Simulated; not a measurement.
# Minibands of SrO/MgS superlattices, part 4 of 4

Wanted: band edges and complex bands along the stacking of SrO/MgS. The crystals are SrO rock salt(001) and MgS rock salt(001), on a common net of side 3.677 Å (+0.0 % and -0.6 % against typed lattice constants near PBE's). Layer spacings come from each crystal relaxed along the normal on that net, and the joins take the mean spacing. The stacks are then relaxed. The first steps treat the bulk crystals alone.

PBE DFT, plane waves, PAW files (the session's first sound run).

So far, gap on path (eV): step 3 (band edges, strain 0, crystal SrO rock salt(001)) 3.32; step 5 (the bulk crystal and its band edges, strain -0.0057, crystal MgS rock salt(001)) 2.73; step 7 (band edges of the superlattice, atomic layers of each crystal 2×1, k-mesh 8×8×4) 3.27; step 10 (band edges of the superlattice, atomic layers of each crystal 4×2, k-mesh 8×8×2) 2.48.

### Step 11. Minibands and complex bands along the stacking, atomic layers of each crystal 4×2, k-mesh 8×8×2

This step: PBE DFT, plane waves, PAW files; complex bands by layer matching along the plane's normal.

The whole cell is now the period, so open channels are minibands and Im kz is the decay through the stack.

Input file input.yaml:

```yaml
crystal:
  lattice:
    - [3.677, 0.0, 0.0]
    - [0.0, 3.677, 0.0]
    - [0.0, 0.0, 15.6335606045]
  atoms:
    - { symbol: O, position: [0.0, 0.0, -0.0039276168] }
    - { symbol: Sr, position: [0.5, 0.5, 0.0025483197] }
    - { symbol: O, position: [0.5, 0.5, 0.168171232] }
    - { symbol: Sr, position: [0.0, 0.0, 0.1660439687] }
    - { symbol: O, position: [0.0, 0.0, 0.3300266641] }
    - { symbol: Sr, position: [0.5, 0.5, 0.3321539274] }
    - { symbol: O, position: [0.5, 0.5, 0.5021255129] }
    - { symbol: Sr, position: [0.0, 0.0, 0.4956495764] }
    - { symbol: S, position: [0.0, 0.0, 0.6734920311] }
    - { symbol: Mg, position: [0.5, 0.5, 0.6531142503] }
    - { symbol: S, position: [0.5, 0.5, 0.824705865] }
    - { symbol: Mg, position: [0.0, 0.0, 0.8450836458] }
kpoints:
  mp_grid: { grid: [8, 8, 2] }
scf:
  occupations: { method: fixed }
  max_iter: 120
hamiltonian:
  xc: pbe
output:
  eigenvalues: true
  transmission:
    leads: [[0, 0]]
    kpoints: [[0.0, 0.0], [0.0, 0.2083]]
    e_range: [-1.5, 3.98]
    de: 0.08
```

The run is started by

```bash
$ dft run input.yaml --threads 4 --pin off --max-ram 10240MiB --backend cpu --events-out ev --progress --plain --runs-dir out
```

Numbers of over 12 decimals in the logs are rounded to 6 here.

The program printed:

```text
[...]
Crystal: 12 atoms, lattice volume = 211.371 Å³
Basis set: ecut = 420 eV, 4141 PW (Γ)
Bands: 60, of which v1, the nominal top of the filled ones, is band 48 counted from 1 (47 counted from 0)
Symmetry: 16 space group operations
[...]
k-points: 30 of 128
[...]
SCF iter   1: F=—  HF=-22115.654250 eV  |F-HF|=—  |Δ(HF+E_count)|=         —  Δρ=1.35e-3  dr2=1.40e-2  ethr=1.77e-3  ⟨swp⟩=6.2  Hψ=7554  notcnv=0  defer=247
[...]
SCF iter   8: F=-22115.651469 eV  HF=-22115.651469 eV  |F-HF|=1.75e-8  |Δ(HF+E_count)|=   1.43e-7  Δρ=3.29e-6  dr2=2.01e-8  ethr=1.04e-10  ⟨swp⟩=16.9  Hψ=9846  notcnv=0
SCF 1 converged in 8 iterations: F = -22115.651469 eV  dr2 = 2.01e-8
[...]
transmission: 27 of 54 steps passed
transmission: 54 of 54 steps passed
SCF converged after 8 iterations
Free energy (F): -22115.651469 eV
[...]
Internal energy: -22115.651469 eV  (E = F + TS)
E sigma→0 (E₀):  -22115.651469 eV
Fermi energy:    7.636811 eV
[...]
--- Band table (eV; the first three rows and the last of 30) ---
  k-point 0: bands = [... 44 lower, 6.9070, 7.2597, 7.6343, 7.6343, 10.1218, 10.6200, 10.7782, 11.5817, ... 8 higher]
  k-point 1: bands = [... 44 lower, 6.9132, 7.0343, 7.6319, 7.6319, 10.1242, 10.7615, 10.9131, 11.1671, ... 8 higher]
  k-point 2: bands = [... 44 lower, 6.8325, 7.1706, 7.4234, 7.6359, 10.5163, 11.1114, 11.1546, 11.8867, ... 8 higher]
  k-point 29: bands = [... 44 lower, 6.6199, 6.6199, 6.6774, 6.6774, 10.4167, 10.4167, 11.2897, 11.2897, ... 8 higher]
--- Transmission ---
  basis      : 121 plane waves across, 27 finite elements along
  points     : 2, as listed
[...]
crystal 0  : Mg2S2O4Sr4, at the sites [0, 0], period 15.6336 Å: whole cells are its period
[...]
channels       : 0.000000e0 a spin
[...]
slowest decay  : 0.2551 /Å at (0.0000, 0.0000)
```

The job ended after 23 s (4 threads of Arm Neoverse V1, shared host; peak memory 0.71 GiB).

Numbers from this step:

| Item | Value |
| --- | --- |
| decay constant at the filling level, zone centre | 0.2551 Å⁻¹ |
| decay constant at the filling level, slowest listed point | 0.2551 Å⁻¹ |

Lower lead, k parallel (0, 0); values up to 1.153 1/Å, a degenerate pair printed once or twice; energies at which all values exceed this have no row. Table of Im kz of the slowest decaying states by energy, zero at the highest filled level on the SCF mesh:

```csv
energy (eV),decay 1 (Å⁻¹),decay 2 (Å⁻¹),decay 3 (Å⁻¹),decay 4 (Å⁻¹)
-1.50,0.328,0.505,-,-
-1.26,0.272,0.383,1.09,1.13
-1.10,0.0611,0.406,0.897,1.11
-0.86,0.0786,0.0958,0.431,0.949
-0.62,0.0289,0.282,0.447,1.05
-0.38,0.352,0.459,1.01,-
-0.22,0.115,0.350,0.465,0.989
0.02,0.170,0.240,0.470,0.953
0.26,0.203,0.412,0.473,0.915
0.42,0.219,0.451,0.474,0.889
0.66,0.236,0.474,0.486,0.848
0.90,0.248,0.472,0.509,0.804
1.14,0.254,0.468,0.523,0.757
1.30,0.256,0.465,0.530,0.724
1.54,0.254,0.460,0.535,0.669
1.78,0.248,0.453,0.537,0.607
2.02,0.236,0.445,0.533,0.536
2.18,0.224,0.439,0.472,0.533
2.42,0.198,0.318,0.430,0.528
2.66,0.158,0.312,0.419,0.519
2.82,0.117,0.298,0.411,0.513
3.06,0.191,0.397,0.501,1.04
3.30,0.022,0.212,0.381,0.486
3.54,0.219,0.361,0.470,0.978
3.70,0.192,0.343,0.457,0.958
3.94,0.0344,0.301,0.436,0.926
```

Lower lead, k parallel (0, 0.2083); values up to 1.153 1/Å, a degenerate pair printed once or twice; energies at which all values exceed this have no row. Im kz of the slowest decaying states against energy, zero at the highest filled level on the SCF mesh:

```csv
energy (eV),decay 1 (Å⁻¹),decay 2 (Å⁻¹),decay 3 (Å⁻¹),decay 4 (Å⁻¹)
-1.50,0.399,0.590,0.690,0.820
-1.26,0.0701,0.291,0.292,0.471
-1.10,0.121,0.255,0.351,0.555
-0.86,0.0860,0.262,0.318,0.601
-0.62,0.0700,0.283,0.368,0.620
-0.38,0.114,0.299,0.411,0.626
-0.22,0.304,0.403,0.626,1.05
0.02,0.252,0.270,0.290,0.621
0.26,0.313,0.454,0.613,1.07
0.42,0.333,0.492,0.607,1.08
0.66,0.356,0.527,0.595,1.08
0.90,0.374,0.549,0.581,1.06
1.14,0.387,0.564,0.567,1.04
1.30,0.393,0.557,0.570,1.03
1.54,0.400,0.542,0.577,0.991
1.78,0.403,0.527,0.579,0.926
2.02,0.403,0.513,0.579,0.872
2.18,0.401,0.504,0.577,0.837
2.42,0.395,0.490,0.573,0.781
2.66,0.385,0.476,0.566,0.721
2.82,0.376,0.467,0.560,0.677
3.06,0.359,0.451,0.550,0.602
3.30,0.333,0.430,0.511,0.537
3.54,0.274,0.283,0.363,0.442
3.70,0.286,0.318,0.323,0.428
3.94,0.187,0.242,0.314,0.421
```

At the listed wavevectors the last open channel is at -0.22 eV and the next at +3.06 eV on the grid, wider than the gap, since narrow bands can fall between grid energies. At +1.22 eV, the grid energy nearest the filling level (the middle of the gap on the SCF mesh), the slowest state at the listed wavevectors decays with κ = 0.255 Å⁻¹, its amplitude falling by e over 3.9 Å.

### Step 12. Relaxing the interfaces, stack SrO 2 / MgS 4, atomic layers of each crystal 2×4

This step: PBE DFT, plane waves, PAW files.

System of this step: SrO (2) / MgS (4). The cell holds 12 atoms: 2 O, 2 Sr, 4 S and 4 Mg. Cell: a = 3.677 Å, b = 3.677 Å, c = 15.690 Å, α = 90.0°, β = 90.0°, γ = 90.0°. Regions: 0: SrO, 4 atoms (2 O and 2 Sr); 1: MgS, 8 atoms (4 S and 4 Mg). The structure's axis is c.

The stack is relaxed at a fixed cell, since the spacings at the joins were only estimated. The total length stays as laid.

Input file input.yaml:

```yaml
crystal:
  lattice:
    - [3.677, 0.0, 0.0]
    - [0.0, 3.677, 0.0]
    - [0.0, 0.0, 15.6899072056]
  atoms:
    - { symbol: O, position: [0.0, 0.0, 0.0] }
    - { symbol: Sr, position: [0.5, 0.5, 0.0] }
    - { symbol: O, position: [0.5, 0.5, 0.1654695786] }
    - { symbol: Sr, position: [0.0, 0.0, 0.1654695786] }
    - { symbol: S, position: [0.0, 0.0, 0.3318369733] }
    - { symbol: Mg, position: [0.5, 0.5, 0.3318369733] }
    - { symbol: S, position: [0.5, 0.5, 0.499102184] }
    - { symbol: Mg, position: [0.0, 0.0, 0.499102184] }
    - { symbol: S, position: [0.0, 0.0, 0.6663673947] }
    - { symbol: Mg, position: [0.5, 0.5, 0.6663673947] }
    - { symbol: S, position: [0.5, 0.5, 0.8336326053] }
    - { symbol: Mg, position: [0.0, 0.0, 0.8336326053] }
kpoints:
  mp_grid: { grid: [8, 8, 2] }
scf:
  occupations: { method: fixed }
  max_iter: 120
hamiltonian:
  xc: pbe
output:
  eigenvalues: false
  forces: true
relax:
  f_tol: 0.02
  max_steps: 40
```

The program printed:

```text
[...]
Crystal: 12 atoms, lattice volume = 212.133 Å³
Basis set: ecut = 420 eV, 4141 PW (Γ), exchange–correlation on 50×50×216 points (8 copies of the dense FFT grid, shifted against one another)
Bands: 60, of which v1, the nominal top of the filled ones, is band 48 counted from 1 (47 counted from 0)
Symmetry: 16 space group operations
[...]
k-points: 30 of 128
[...]
- { symbol: O, position: [0.5, 0.5, 0.170709] }
    - { symbol: Sr, position: [0, 0, 0.162428] }
    - { symbol: S, position: [0, 0, 0.339188] }
    - { symbol: Mg, position: [0.5, 0.5, 0.322724] }
    - { symbol: S, position: [0.5, 0.5, 0.497169] }
    - { symbol: Mg, position: [0, 0, 0.503668] }
    - { symbol: S, position: [0, 0, 0.668301] }
    - { symbol: Mg, position: [0.5, 0.5, 0.661801] }
    - { symbol: S, position: [0.5, 0.5, 0.826282] }
    - { symbol: Mg, position: [0, 0, 0.842746] }
[...]
[key lines of the parts left out:]
SCF converged after 5 iterations
Free energy (F): -19543.856822 eV
Fermi energy:    7.094712 eV
```

Wall time 32 s (4 threads); peak memory 0.75 GiB.

The steps of the relaxation:

```
step  energy less that of the first step (eV)  largest force component (eV/Å)
   1                                   0.0000                          1.9951
   2                                  -0.0783                          1.9507
   3                                  -0.2770                          1.2863
   4                                  -0.4343                          0.1201
   5                                  -0.4377                          0.0944
   6                                  -0.4402                          0.0419
   7                                  -0.4408                          0.0145
```

The run keeps the 16 symmetry operations that it works with, so distortions that break them were not tested.

The atoms that moved most (Å):

```csv
atom,dx,dy,dz,length
Mg12,0.000,0.000,0.143,0.143
Mg6,0.000,0.000,-0.143,0.143
S5,0.000,0.000,0.115,0.115
S11,0.000,0.000,-0.115,0.115
O3,0.000,0.000,0.082,0.082
O1,0.000,0.000,-0.082,0.082
Mg10,0.000,0.000,-0.072,0.072
Mg8,0.000,0.000,0.072,0.072
```

The relaxed structure:

```cif
data_structure
_symmetry_space_group_name_H-M 'P 1'
_symmetry_Int_Tables_number 1
_cell_length_a 3.6770
_cell_length_b 3.6770
_cell_length_c 15.6899
_cell_angle_alpha 90.000
_cell_angle_beta 90.000
_cell_angle_gamma 90.000
_cell_volume 212.13
loop_
_atom_site_label
_atom_site_type_symbol
_atom_site_fract_x
_atom_site_fract_y
_atom_site_fract_z
_atom_site_occupancy
O1 O 0.00000 0.00000 0.99476 1
Sr2 Sr 0.50000 0.50000 0.00304 1
O3 O 0.50000 0.50000 0.17071 1
Sr4 Sr 0.00000 0.00000 0.16243 1
S5 S 0.00000 0.00000 0.33919 1
Mg6 Mg 0.50000 0.50000 0.32272 1
S7 S 0.50000 0.50000 0.49717 1
Mg8 Mg 0.00000 0.00000 0.50367 1
S9 S 0.00000 0.00000 0.66830 1
Mg10 Mg 0.50000 0.50000 0.66180 1
S11 S 0.50000 0.50000 0.82628 1
Mg12 Mg 0.00000 0.00000 0.84275 1
```

The largest force component on a free atom ends at 0.014 eV/Å.

### Step 13. Band edges of the superlattice, atomic layers of each crystal 2×4, k-mesh 8×8×2

Another period, with its own band edges.

Input file input.yaml:

```yaml
crystal:
  lattice:
    - [3.677, 0.0, 0.0]
    - [0.0, 3.677, 0.0]
    - [0.0, 0.0, 15.6899072056]
  atoms:
    - { symbol: O, position: [0.0, 0.0, -0.0052396524] }
    - { symbol: Sr, position: [0.5, 0.5, 0.0030415954] }
    - { symbol: O, position: [0.5, 0.5, 0.1707092311] }
    - { symbol: Sr, position: [0.0, 0.0, 0.1624279832] }
    - { symbol: S, position: [0.0, 0.0, 0.3391875885] }
    - { symbol: Mg, position: [0.5, 0.5, 0.3227239642] }
    - { symbol: S, position: [0.5, 0.5, 0.4971690755] }
    - { symbol: Mg, position: [0.0, 0.0, 0.5036683877] }
    - { symbol: S, position: [0.0, 0.0, 0.6683005031] }
    - { symbol: Mg, position: [0.5, 0.5, 0.6618011909] }
    - { symbol: S, position: [0.5, 0.5, 0.8262819902] }
    - { symbol: Mg, position: [0.0, 0.0, 0.8427456144] }
kpoints:
  mp_grid: { grid: [8, 8, 2] }
  band_path: { path: [VBM, CBM], npoints: 24 }
scf:
  occupations: { method: fixed }
  max_iter: 120
hamiltonian:
  xc: pbe
output:
  eigenvalues: true
  write_potential: true
  write_density: true
  volumetric_format: npy
```

The program printed:

```text
[...]
Crystal: 12 atoms, lattice volume = 212.133 Å³
Basis set: ecut = 420 eV, 4141 PW (Γ)
Bands: 60, of which v1, the nominal top of the filled ones, is band 48 counted from 1 (47 counted from 0)
Symmetry: 16 space group operations
[...]
k-points: 30 of 128
[...]
--- Band table (eV; the first three rows and the last of 30) ---
  k-point 0: bands = [... 44 lower, 6.4743, 6.8669, 7.0948, 7.0948, 9.6048, 9.9980, 10.3371, 10.9576, ... 8 higher]
  k-point 1: bands = [... 44 lower, 6.4990, 6.6208, 7.0859, 7.0859, 9.6052, 10.2366, 10.4552, 10.5404, ... 8 higher]
  k-point 2: bands = [... 44 lower, 6.5009, 6.6610, 6.9513, 7.0911, 9.9787, 10.5170, 10.7061, 11.2921, ... 8 higher]
  k-point 29: bands = [... 44 lower, 5.6500, 5.6500, 5.6946, 5.6946, 9.9800, 9.9800, 10.2484, 10.2484, ... 8 higher]
[key lines of the parts left out:]
SCF converged after 7 iterations
Free energy (F): -19543.856833 eV
Fermi energy:    7.094766 eV
```

Wall time 26 s (4 threads); peak memory 0.71 GiB; 99 s of CPU time.

Levels at VBM (eV): -3.64, -3.32, -2.43, -1.90, -1.75, -1.52, -1.52, -1.47, -1.47, -1.21, -1.21, -1.09, -1.09, -0.62, -0.62, -0.23, 0.00, 0.00, 2.51, 2.90, 3.24, 3.86, 4.26, 4.26, 4.79, 4.86, 5.55, 5.57, 5.57, 6.13.

The searched edges give 2.51 eV, as on the mesh.

Between step 7 and this run (12 atoms and atomic layers of each crystal 2×4) the value for the gap on path moves from 3.27 eV to 2.51 eV.

### Step 14. Minibands and complex bands along the stacking, atomic layers of each crystal 2×4, k-mesh 8×8×2

This step: PBE DFT, plane waves, PAW files; complex bands by layer matching along the plane's normal.

The whole cell is now the period, so open channels are minibands and Im kz is the decay through the stack.

input.yaml: that of step 13 with these lines changed.

```diff
@@ -20,3 +20,2 @@
   mp_grid: { grid: [8, 8, 2] }
-  band_path: { path: [VBM, CBM], npoints: 24 }
 scf:
@@ -28,4 +27,6 @@
   eigenvalues: true
-  write_potential: true
-  write_density: true
-  volumetric_format: npy
+  transmission:
+    leads: [[0, 0]]
+    kpoints: [[0.0, 0.0], [0.5, 0.0]]
+    e_range: [-1.5, 4.01]
+    de: 0.08
```

The program printed:

```text
[...]
Crystal: 12 atoms, lattice volume = 212.133 Å³
Basis set: ecut = 420 eV, 4141 PW (Γ)
Bands: 60, of which v1, the nominal top of the filled ones, is band 48 counted from 1 (47 counted from 0)
Symmetry: 16 space group operations
[...]
k-points: 30 of 128
[...]
k-point 29: bands = [... 44 lower, 5.6500, 5.6500, 5.6946, 5.6946, 9.9800, 9.9800, 10.2484, 10.2484, ... 8 higher]
--- Transmission ---
  basis      : 121 plane waves across, 27 finite elements along
  points     : 2, as listed
[...]
crystal 0  : O2Sr2Mg4S4, at the sites [0, 0], period 15.6899 Å: whole cells are its period
[...]
channels       : 0.000000e0 a spin
[...]
slowest decay  : 0.2397 /Å at (0.0000, 0.0000)
[key lines of the parts left out:]
SCF converged after 7 iterations
Free energy (F): -19543.856833 eV
Fermi energy:    7.094766 eV
```

Run time: 22 s. Hardware: 4 threads; peak memory 0.7 GiB.

At the listed wavevectors the last open channel is at -0.30 eV and the next at +2.98 eV on the grid, wider than the gap, since narrow bands can fall between grid energies. At +1.22 eV, the grid energy nearest the filling level (the middle of the gap on the SCF mesh), the slowest state at the listed wavevectors decays with κ = 0.240 Å⁻¹, its amplitude falling by e over 4.2 Å.

### Step 15. Outcome

```
gap, 2+1 layers                                    : 3.27 eV
gap, 4+2 layers                                    : 2.48 eV
gap, 2+4 layers                                    : 2.51 eV
least decay at +1.65 eV, listed points, 2+1 layers : 0.241 Å⁻¹
least decay at +1.22 eV, listed points, 4+2 layers : 0.255 Å⁻¹
least decay at +1.22 eV, listed points, 2+4 layers : 0.240 Å⁻¹
```

What this shows: The gap is smallest for 4+2 layers and largest for 2+1, a spread of 0.79 eV (2.48 to 3.27 eV). Both layers differ between these two. Thickening the second crystal alone, from 1 to 4 planes, takes the gap from 3.27 to 2.51 eV. A semilocal functional narrows gaps.

[Logs are printed without paths, hosts, clocks, repeated set-up lines and the standing remarks that a program may print on its own settings, such as how far it seeks lower states.]

[Hosts, paths, dates, database ids (printed as entryN), source tags and the programs' standing remarks are cut or masked in the printed files.]
